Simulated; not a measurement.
# Simulated STM of W(110)-(rectangular two-atom cell)-C, hollow site, part 2 of 3

Wanted: filled- and empty-state images of W(110)-(rectangular two-atom cell)-C, hollow site.

Plane-wave DFT, r2SCAN, built-in PAW (the session's first sound run).

So far, work function, upper face (eV): step 2 (relaxation) 5.58.

### 3. Band densities for the images

This step: plane-wave DFT, r2SCAN, built-in PAW; Tersoff-Hamann images.

In the Tersoff-Hamann model the current follows the density of the states between the Fermi level and the bias, at the tip's place. That density is a faint tail, so the mesh is dense, empty bands are added and converged tightly, and narrow windows give the spectrum.

Input file input.yaml:

```yaml
crystal:
  lattice:
    - [4.4689148571, 0.0, 0.0]
    - [0.0, 3.16, 0.0]
    - [0.0, 0.0, 25.5960701696]
  atoms:
    - { symbol: W, position: [0.0, 0.0, 0.3320822276] }
    - { symbol: W, position: [0.5, 0.5, 0.3320822276] }
    - { symbol: W, position: [0.0, 0.5, 0.4193791218] }
    - { symbol: W, position: [0.5, 0.0, 0.4193791218] }
    - { symbol: W, position: [0.0007898835, 0.0, 0.5047683333] }
    - { symbol: W, position: [0.4979158312, 0.5, 0.5090893916] }
    - { symbol: W, position: [-0.0062991702, 0.5, 0.5925682593] }
    - { symbol: W, position: [0.4922464716, 0.0, 0.597081849] }
    - { symbol: C, position: [0.9105195116, 0.0, 0.6374412523] }
kpoints:
  mp_grid: { grid: [14, 20, 1] }
hamiltonian:
  xc: r2scan
scf:
  occupations: { method: fermi_dirac, width: 0.05 }
  convergence: { dr2_threshold: 1.0e-09 }
  n_extra_bands: 20
efield:
  axis: 3
  dipole_correction: true
  ramp_position: 0.97
  ramp_width: 0.06
output:
  band_densities:
    - { e_range: [-0.2, 0] }
    - { e_range: [-0.7, 0] }
    - { e_range: [-1.5, 0] }
    - { e_range: [0, 0.2] }
    - { e_range: [0, 0.7] }
    - { e_range: [0, 1.5] }
    - { e_range: [-2.0, -1.8] }
    - { e_range: [-1.8, -1.6] }
    - { e_range: [-1.6, -1.4] }
    - { e_range: [-1.4, -1.2] }
    - { e_range: [-1.2, -1.0] }
    - { e_range: [-1.0, -0.8] }
    - { e_range: [-0.8, -0.6] }
    - { e_range: [-0.6, -0.4] }
    - { e_range: [-0.4, -0.2] }
    - { e_range: [0.2, 0.4] }
    - { e_range: [0.4, 0.6] }
    - { e_range: [0.6, 0.8] }
    - { e_range: [0.8, 1.0] }
    - { e_range: [1.0, 1.2] }
    - { e_range: [1.2, 1.4] }
    - { e_range: [1.4, 1.6] }
    - { e_range: [1.6, 1.8] }
    - { e_range: [1.8, 2.0] }
  band_residual_tolerance: 0.0001
  dos: { projected: true, e_range: [-5, 4] }
  write_potential: true
  write_density: true
  volumetric_format: npy
```

On the command line:

```console
$ dft run input.yaml --threads 4 --pin off --max-ram 6144MiB --backend cpu --events-out ev --progress --plain --runs-dir out
```

Numbers of over 12 decimals in the logs are rounded to 6 here.

Output:

```text
[...]
Crystal: 9 atoms, lattice volume = 361.462 Å³
Basis set: ecut = 500 eV, 9123 PW (Γ), exchange–correlation on 144×96×768 points (64 copies of the dense FFT grid, shifted against one another)
Bands: 78, of which v1, the nominal top of the filled ones, is band 58 counted from 1 (57 counted from 0)
Symmetry: 2 space group operations
[...]
k-points: 88 of 280 (time reversal used)
[...]
SCF iter   1: F=—  HF=-83423.205079 eV  |F-HF|=—  |Δ(HF+E_count)|=         —  Δρ=8.36e-3  dr2=2.19e0  dr2_τ=5.07e-1  ethr=1.77e-3  p=-0.032 e·Å  D=-1.61e-2 V/Å  ΔV_dip=0.41 eV  dr2_dipole=4.77e-1  V_vac-E_F(+/−)=5.63/5.22 eV  ⟨swp⟩=8.5  Hψ=32190  notcnv=0  defer=494
[...]
SCF iter  11: F=-83423.297726 eV  HF=-83423.297726 eV  |F-HF|=7.13e-10  |Δ(HF+E_count)|=   2.88e-9  Δρ=1.63e-7  dr2=2.28e-10  dr2_τ=1.79e-11  ethr=1.00e-12  p=-0.044 e·Å  D=-2.18e-2 V/Å  ΔV_dip=0.56 eV  dr2_dipole=8.79e-12  V_vac-E_F(+/−)=5.57/5.01 eV  ⟨swp⟩=19.4  Hψ=30936  notcnv=0
SCF 1 converged in 11 iterations: F = -83423.297726 eV  dr2 = 2.28e-10
[...]
NSCF: frozen V_eff on 4 k-points
[...]
SCF converged after 11 iterations
Free energy (F): -83423.297726 eV
[...]
Internal energy: -83423.251897 eV  (E = F + TS)
E sigma→0 (E₀):  -83423.274812 eV
Entropy (-TS):   -0.045829 eV (-5.092 meV/atom)
Fermi energy:    4.774632 eV
Dipole field:    D = -0.021801 V/Å  (p = -0.043550 e·Å, saw-weighted, corrected)
Work function:   Φ+ = 5.5709 eV   Φ− = 5.0129 eV
[...]
--- Band table (eV; the first three rows and the last of 88) ---
  k-point 0: bands = [... 54 lower, 3.9557, 4.4325, 4.8105, 5.1261, 5.5726, 5.7133, 6.0568, 6.2421, ... 16 higher]
  k-point 1: bands = [... 54 lower, 3.9052, 4.3442, 4.7632, 5.1544, 5.5632, 5.8065, 6.1062, 6.2127, ... 16 higher]
  k-point 2: bands = [... 54 lower, 3.6631, 4.2564, 4.6705, 5.1164, 5.6040, 5.8921, 6.0872, 6.2360, ... 16 higher]
  k-point 87: bands = [... 54 lower, 3.8974, 5.3573, 5.3653, 5.6503, 5.6606, 6.6119, 6.8270, 6.8485, ... 16 higher]
--- Band densities, each state counted as filled ---
  window                                       electrons  max residual (eV)  cut levels
  e_range: [-0.2, 0]                            1.064286             5.5e-6           0
  e_range: [-0.7, 0]                            3.228571             5.5e-6           0
  e_range: [-1.5, 0]                            8.757143             5.5e-6           0
  e_range: [0, 0.2]                             1.235714             4.6e-5           0
  e_range: [0, 0.7]                             4.178571             4.9e-5           0
  e_range: [0, 1.5]                             9.821429             4.9e-5           0
  e_range: [-2, -1.8]                           2.050000             2.8e-6           0
  e_range: [-1.8, -1.6]                         1.714286             3.4e-6           0
  e_range: [-1.6, -1.4]                         1.928571             2.1e-6           0
  e_range: [-1.4, -1.2]                         1.350000             2.1e-6           0
  e_range: [-1.2, -1]                           1.392857             2.2e-6           0
  e_range: [-1, -0.8]                           1.264286             2.5e-6           0
  e_range: [-0.8, -0.6]                         1.157143             2.5e-6           0
  e_range: [-0.6, -0.4]                         0.871429             2.2e-6           0
  e_range: [-0.4, -0.2]                         0.821429             2.9e-6           0
  e_range: [0.2, 0.4]                           1.207143             4.9e-5           0
  e_range: [0.4, 0.6]                           1.057143             4.4e-5           0
  e_range: [0.6, 0.8]                           1.385714             4.5e-5           0
  e_range: [0.8, 1]                             1.292857             3.8e-5           0
  e_range: [1, 1.2]                             1.371429             3.4e-5           0
  e_range: [1.2, 1.4]                           1.342857             3.4e-5           0
  e_range: [1.4, 1.6]                           1.578571             3.8e-5           0
  e_range: [1.6, 1.8]                           1.614286             3.5e-5           0
  e_range: [1.8, 2]                             1.957143             4.2e-5           0
```

Wall time 4 min (4 threads of Arm Neoverse V1, shared host); peak memory 3.8 GiB.

Numbers from this step:

* energy at zero smearing: -83423.2748 eV
* work function, upper face: 5.571 eV
* work function, lower face: 5.013 eV
* dipole along the normal: -0.04355 e·Å
* decay constant at -0.2 V: 1.474 Å⁻¹
* decay constant at -0.7 V: 1.473 Å⁻¹
* decay constant at -1.5 V: 1.520 Å⁻¹
* decay constant at +0.2 V: 1.408 Å⁻¹
* decay constant at +0.7 V: 1.370 Å⁻¹
* decay constant at +1.5 V: 1.238 Å⁻¹
* step between the vacuum levels: 0.5580 eV

Tip height over the top atom over a1 and a2. Constant current at the density 2.933e-08 e/Å^3, sample bias +0.2 V.

Values in Å, 12 rows by 16 columns, each cell a mean:
```
5.13 5.13 5.12 5.10 5.06 5.03 4.98 4.95 4.92 4.92 4.94 4.98 5.02 5.06 5.09 5.12
5.12 5.12 5.10 5.08 5.05 5.01 4.97 4.94 4.91 4.91 4.93 4.96 5.00 5.04 5.08 5.10
5.09 5.09 5.08 5.06 5.03 4.99 4.96 4.92 4.89 4.89 4.91 4.94 4.98 5.02 5.05 5.07
5.06 5.06 5.05 5.03 5.01 4.97 4.94 4.90 4.87 4.87 4.88 4.91 4.94 4.98 5.02 5.04
5.03 5.03 5.03 5.01 4.99 4.95 4.92 4.88 4.86 4.85 4.86 4.88 4.92 4.95 4.99 5.01
5.02 5.02 5.02 5.00 4.98 4.94 4.91 4.88 4.85 4.84 4.84 4.87 4.90 4.94 4.97 5.00
5.02 5.03 5.02 5.00 4.98 4.95 4.91 4.88 4.85 4.84 4.85 4.87 4.91 4.94 4.98 5.00
5.04 5.05 5.04 5.02 5.00 4.96 4.93 4.89 4.86 4.86 4.87 4.89 4.93 4.97 5.00 5.03
5.07 5.08 5.07 5.05 5.02 4.98 4.95 4.91 4.88 4.88 4.89 4.92 4.96 5.00 5.03 5.06
5.10 5.10 5.09 5.07 5.04 5.00 4.96 4.93 4.90 4.90 4.92 4.95 4.99 5.03 5.06 5.09
5.13 5.12 5.11 5.09 5.06 5.02 4.98 4.94 4.92 4.92 4.94 4.97 5.01 5.05 5.09 5.11
5.13 5.13 5.12 5.10 5.07 5.03 4.99 4.95 4.92 4.92 4.94 4.98 5.02 5.06 5.10 5.12
```
Columns: a1 from 0 to 0.944; rows upwards: a2 from 0 to 0.958.

Tip height over the top atom over a1 and a2. Constant current at the density 4.492e-07 e/Å^3, sample bias +1.5 V.

Ten even steps from '_' (4.949 Å) to '@' (5.032 Å):
```
%%%%########%%%%@@@@@@@@@@@@@@@@@@@@
%%############%%%%@@@@@@@@@@@@@@@@%%
####******####%%%%%%@@@@@@@@@@%%%%%%
************####%%%%%%%%%%%%%%%%####
**++++++++****####%%%%%%%%######****
==========++****############****++++
----------==++****######****++++====
::::::::----==++**********++====----
........::--==++********++====--::::
______..::--==++++****++++==--::....
________..::--==++++++++====--::..__
________..::--==++++++++==----::..__
________..::--==++++++++====--::..__
______..::--==++++****++++==--::....
........::--==++********++====--::::
::::::::----==++**********++====----
----------==++****######****++++====
==========++****############****++++
**++++++++****####%%%%%%%%######****
************####%%%%%%%%%%%%%%%%####
####******####%%%%%%@@@@@@@@@@%%%%%%
%%############%%%%@@@@@@@@@@@@@@@@%%
%%%%########%%%%@@@@@@@@@@@@@@@@@@@@
%%%%%%######%%%%@@@@@@@@@@@@@@@@@@@@
```
Columns: a1 from 0 to 0.944; rows upwards: a2 from 0 to 0.958.

Tip height over the top atom over a1 and a2. Constant current at the density 4.380e-06 e/Å^3, sample bias -0.2 V.

Ten even steps from '0' (2.60 Å) to '9' (3.21 Å):
```
999988766555567899
999988766555567899
999887765555567889
999887765544556788
888877665544456778
888877665443345677
777776655433334567
677766655432223456
666666554432112345
566666554332101234
556666554321000134
556665554321000124
556666554321000134
566666554332101234
666666554432112345
677766655432223456
777776655433334567
888877665443345677
888877665544456778
999887765544556788
999887765555567889
999988766555567899
999988766555567899
999988766555567899
```
Columns: a1 from 0 to 0.944; rows upwards: a2 from 0 to 0.958.

Tip height over the top atom over a1 and a2. Constant current at the density 3.146e-08 e/Å^3, sample bias -0.7 V.

Values in Å, 12 rows by 16 columns, each cell a mean:
```
5.05 5.06 5.06 5.06 5.06 5.06 5.05 5.05 5.04 5.04 5.03 5.03 5.03 5.03 5.04 5.05
5.03 5.04 5.04 5.05 5.05 5.05 5.04 5.04 5.03 5.02 5.02 5.01 5.01 5.01 5.02 5.03
5.00 5.01 5.02 5.03 5.03 5.03 5.03 5.02 5.01 5.00 4.99 4.98 4.98 4.98 4.98 4.99
4.96 4.98 4.99 5.00 5.01 5.01 5.01 5.01 5.00 4.98 4.96 4.95 4.94 4.94 4.94 4.95
4.93 4.95 4.97 4.98 4.99 5.00 5.00 4.99 4.98 4.96 4.94 4.92 4.91 4.90 4.90 4.91
4.91 4.93 4.95 4.97 4.99 4.99 4.99 4.99 4.97 4.95 4.93 4.90 4.89 4.88 4.88 4.89
4.92 4.94 4.96 4.98 4.99 5.00 5.00 4.99 4.97 4.95 4.93 4.91 4.89 4.88 4.89 4.90
4.95 4.96 4.98 4.99 5.00 5.01 5.01 5.00 4.99 4.97 4.95 4.93 4.92 4.92 4.92 4.93
4.98 4.99 5.01 5.01 5.02 5.02 5.02 5.02 5.00 4.99 4.98 4.97 4.96 4.96 4.96 4.97
5.02 5.03 5.03 5.04 5.04 5.04 5.04 5.03 5.02 5.01 5.01 5.00 5.00 5.00 5.00 5.01
5.04 5.05 5.05 5.05 5.05 5.05 5.05 5.04 5.04 5.03 5.03 5.02 5.02 5.03 5.03 5.04
5.06 5.06 5.06 5.06 5.06 5.06 5.05 5.05 5.04 5.04 5.03 5.03 5.03 5.04 5.04 5.05
```
Columns: a1 from 0 to 0.944; rows upwards: a2 from 0 to 0.958.

Density over a1 and a2. Constant height 5 Å over the top atom, sample bias -1.5 V.

Ten even steps from '0' (4.80 × 1e-8 e/Å³) to '9' (9.34 × 1e-8 e/Å³):
```
986544333456789999
876543333445678999
876543333345677888
765433222334567777
655432222233456666
544332211223345555
443322111112233444
332221111111122333
222111100000112222
221111000000011112
111110000000000111
111110000000000111
111110000000000111
221111000000011112
222111100000112222
332221111111122333
443322111112233444
544332211223345555
655432222233456666
765433222334567777
876543333345677888
876543333445678999
986544333456789999
987544333456789999
```
Columns: a1 from 0 to 0.944; rows upwards: a2 from 0 to 0.958.

The local density of states 4 A over the top atom by energy, zero at the Fermi level; values in e/(Å³ eV):

```csv
energy (eV),mean over the cell,over C (atom 9),over W (atom 7)
-1.90,5.9e-7,9.1e-7,5.6e-7
-1.70,5.7e-7,8.6e-7,6.0e-7
-1.50,6.8e-7,1.1e-6,5.9e-7
-1.30,8.6e-7,1.7e-6,7.0e-7
-1.10,9.3e-7,2.0e-6,8.3e-7
-0.90,8.0e-7,1.7e-6,6.6e-7
-0.70,1.0e-6,1.9e-6,8.3e-7
-0.50,7.1e-7,1.1e-6,5.1e-7
-0.30,7.5e-7,8.0e-7,4.0e-7
-0.10,1.1e-6,1.4e-6,9.3e-7
0.10,2.3e-6,3.4e-6,2.3e-6
0.30,2.3e-6,3.7e-6,2.1e-6
0.50,1.5e-6,2.4e-6,6.8e-7
0.70,5.2e-6,6.1e-6,5.0e-6
0.90,3.6e-6,4.1e-6,3.1e-6
1.10,4.1e-6,4.3e-6,2.9e-6
1.30,4.2e-6,4.3e-6,3.3e-6
1.50,4.0e-6,4.6e-6,3.3e-6
1.70,4.5e-6,5.0e-6,3.3e-6
1.90,6.4e-6,9.0e-6,6.6e-6
```

States from -0.7 to 0 eV. Table of planar mean of the window's density by height over the top atom:

```csv
height over the top atom (Å),planar mean of the window's density (e/Å³)
1.50,9.1e-4
1.75,4.5e-4
2.00,2.2e-4
2.25,1.0e-4
2.50,5.0e-5
2.75,2.4e-5
3.00,1.1e-5
3.25,5.4e-6
3.50,2.6e-6
3.75,1.2e-6
4.00,5.9e-7
4.25,2.8e-7
4.50,1.4e-7
4.75,6.5e-8
5.00,3.1e-8
5.25,1.5e-8
5.50,7.4e-9
5.75,3.6e-9
6.00,1.8e-9
6.25,8.6e-10
6.50,4.2e-10
6.75,2.0e-10
7.00,9.9e-11
7.25,5.1e-11
```

Projected DOS per atom over height of the atomic layer and energy from the Fermi level. Layers: W2 W2 W2 W2 C from below.

Ten even steps from '_' (0.19 states/eV) to '@' (1.78 states/eV), each cell a mean:
```
++++**--__
**@@@@--__
##**##++__
##++++##__
++++++++__
++++====__
====--==__
==--::--__
--..::::..
--....--::
==..__..__
++__..::..
++..::--::
@@------..
%%==++==..
++****==..
****++==..
##%%##--::
::**%%**--
..::::====
--==::==--
--++==::..
```
Columns: height of the atomic layer (Å) from 8.5 to 16.3 (not evenly spaced); rows upwards: energy from the Fermi level (eV) from -4.97 to 3.92.

Band density in the ca plane at fractional y = 0.000, with atoms of W and C within 0.2 Å of it.

Ten steps, logarithmic in the rise over the least value, from '0' (0.00 × 1e-2 Å⁻³) to '9' (4.07 × 1e-2 Å⁻³), each cell a mean:
```
78997432245666666532468998631000000000000000
77886443344556754432368887531000000000000000
77665445544445653344457775421000000000000000
77665556654444433346777764310000000000000000
66665556776444333567888764210000000000000000
66666677687543334689889864210000000000000000
66665677776443334689878764210000000000000000
77665556764344434568876553210000000000000000
77655555543344543356775443210000000000000000
77765444433446654445653344321000000000000000
78996433334567766545533566421000000000000000
78887432245677677543456787531000000000000000
```
Columns run along c (16.0 Å, from fractional 0.30 to 0.93 of the cell), rows up along a (4.5 Å). Atoms in or near the plane, at fractional coordinates: W at (0.33, 0.00), W at (0.42, 0.50), W at (0.50, 0.00), W at (0.60, 0.49), C at (0.64, 0.91).

Band density in the ca plane at fractional y = 0.000, with atoms of W and C within 0.2 Å of it.

Ten steps, logarithmic in the rise over the least value, from '0' (0.00 × 1e-2 Å⁻³) to '9' (9.47 × 1e-2 Å⁻³), each cell a mean:
```
88998532245677777542368998631000000000000000
88986443344556764432367898631000000000000000
88765555544445653333456776531000000000000000
88765556654445543345777665321000000000000000
77766666776544433567898764310000000000000000
77666777787544334689889864310000000000000000
77766677787544334689888864210000000000000000
77766656764444444568876653210000000000000000
88765555643345543456764443210000000000000000
88875444433446754456653344310000000000000000
88997543334567876655433455421000000000000000
88998542245788788653356787531000000000000000
```
Columns run along c (16.0 Å, from fractional 0.30 to 0.93 of the cell), rows up along a (4.5 Å). Atoms in or near the plane, at fractional coordinates: W at (0.33, 0.00), W at (0.42, 0.50), W at (0.50, 0.00), W at (0.60, 0.49), C at (0.64, 0.91).

Band density in the ca plane at fractional y = 0.000, with atoms of W and C within 0.2 Å of it.

Values in Å⁻³, 7 rows by 16 columns, each cell a mean:
```
0.14 0.12 0.02 0.02 0.06 0.08 0.03 0.03 0.22 0.13 0.00 0.00 0.00 0.00 0.00 0.00
0.09 0.04 0.03 0.03 0.03 0.04 0.02 0.03 0.11 0.07 0.00 0.00 0.00 0.00 0.00 0.00
0.07 0.04 0.06 0.06 0.02 0.02 0.04 0.11 0.08 0.02 0.00 0.00 0.00 0.00 0.00 0.00
0.06 0.04 0.08 0.10 0.03 0.02 0.08 0.14 0.10 0.01 0.00 0.00 0.00 0.00 0.00 0.00
0.08 0.04 0.05 0.05 0.02 0.03 0.04 0.08 0.03 0.01 0.00 0.00 0.00 0.00 0.00 0.00
0.10 0.05 0.02 0.02 0.03 0.05 0.03 0.03 0.01 0.01 0.00 0.00 0.00 0.00 0.00 0.00
0.15 0.13 0.02 0.02 0.09 0.10 0.05 0.02 0.06 0.04 0.00 0.00 0.00 0.00 0.00 0.00
```
Columns run along c (16.0 Å, from fractional 0.30 to 0.93 of the cell), rows up along a (4.5 Å). Atoms in or near the plane, at fractional coordinates: W at (0.33, 0.00), W at (0.42, 0.50), W at (0.50, 0.00), W at (0.60, 0.49), C at (0.64, 0.91).

By hand: a state at energy E under a flat barrier decays with κ = 0.512 √(barrier in eV) Å⁻¹. For the window at +0.2 V the mean barrier is 5.57 − (+0.10) = 5.47 eV, so κ = 1.20 Å⁻¹ for states at the zone centre; the fit gives 1.41 Å⁻¹. It is larger, as for states with momentum along the surface, which decay faster.

Over the biases and setpoints the corrugation runs from 0.083 to 0.73 Å.

[end of part 2 of 3]

[Logs are printed without paths, hosts, clocks, repeated set-up lines and the standing remarks that a program may print on its own settings, such as how far it seeks lower states.]

[Hosts, paths, dates, database ids (printed as entryN), source tags and the programs' standing remarks are cut or masked in the printed files.]
